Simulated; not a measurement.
# RbSbS3 (model cell, started as cubic perovskite with Sb in the octahedra), mode at Γ of 54.2i cm⁻¹, pattern of space group no. 40: energy from the parent against largest atomic shift, fitted and tested on a withheld row

System: RbSbS3 (model cell, started as cubic perovskite with Sb in the octahedra), mode at Γ of 54.2i cm⁻¹, pattern of space group no. 40, 2 Rb, 2 Sb and 6 S in the cell. Cell as run: a = 4.993, b = 4.993, c = 10.418 Å, angles 90.0, 90.0, 90.0°, 10 atoms. From the study “RbSbS3 in P4_2/mmc, a phase reached by a soft mode: a soft mode frozen in”.

Method: DFT PBEsol, scalar-relativistic, plane waves, PAW; PAW set soft_1. Settings shared by all rows: cutoff 420 eV, Methfessel-Paxton occupations, smearing width 0.2 eV. Each path keeps the symmetry of its pattern, so a lower phase may lie along a pattern not tried. Spin-orbit coupling is left out, which can matter for the heavy elements here. The starting cell was built on a prototype and not taken from a measurement, so the phase need not exist.

The table, with one value held back:

| largest atomic shift (Å) | energy from the parent (meV/atom) |
| --- | --- |
| 0 | 0.000 |
| 0.04 | -0.090 |
| 0.08 | -0.351 |
| 0.14 | -1.002 |
| 0.22 | -2.137 |
| 0.32 | ? |
| 0.45 | -3.378 |
| 0.6 | 1.783 |

Q: Fit the rows given and predict the energy from the parent at largest atomic shift = 0.32 Å.

**Law.** Measured from the parent, where it is zero, the energy is expanded in even powers of the amplitude, as for a mode whose two signs are alike. In symbols, E = c2 u² + c4 u⁴ + c6 u⁶, with energy from the parent in meV/atom.

**Fit.** Least squares on 6 rows gives c2 = -54.4181, c4 = 213.964 and c6 = -136.237.

```
largest atomic shift (Å)  computed      fit  computed − fit
                    0.04    -0.090  -0.0865         -0.0035
                    0.08    -0.351  -0.3395         -0.0115
                    0.14    -1.002  -0.9854         -0.0166
                    0.22    -2.137  -2.1481          0.0111
                    0.45    -3.378  -3.3771         -0.0009
                     0.6     1.783   1.7829          0.0001
```

The quadratic term is negative, so the parent is unstable along this mode; the fit's minimum lies at u = 0.385 Å, 3.81 meV/atom down.

**Prediction.** At largest atomic shift = 0.32 Å the law predicts -3.4751 meV/atom. The computed value is -3.418 meV/atom, 0.0571 above the prediction (1.6 % of it). The row lies between fitted rows, so this is an interpolation. The miss is 6 times the rms residual of the fit, 0.0095.

Wall times in the study that this comes from, which may hold more runs than are used here (PBEsol, RbSbS3, cutoff 420 eV), all on 8 threads of Arm Neoverse V2, shared host:

| run | atoms | k-mesh | q-mesh | runs | wall time |
| --- | --- | --- | --- | --- | --- |
| SCF | 5 | 4×4×4 | – | 1 | 0.51 s |
| cell relaxation | 5 | 4×4×4 to 8×8×8 | – | 3 | 1.7 to 4.2 s each |
| DFPT phonons | 5 | 8×8×8 | various | 2 | 23 to 96 s each |
| SCF | 10 | 8×8×4 to 8×6×6 | – | 52 | 4.4 to 26 s each |
| cell relaxation | 10 | 8×4×6 to 6×6×8 | – | 10 | 9.5 s to 5.4 min each |
| DFPT phonons | 10 | 8×4×6 to 6×6×8 | – | 5 | 2.3 to 5.4 min each |

[Logs are printed without paths, hosts, clocks, repeated set-up lines and the standing remarks that a program may print on its own settings, such as how far it seeks lower states.]

[Hosts, paths, dates, database ids (printed as entryN), source tags and the programs' standing remarks are cut or masked in the printed files.]
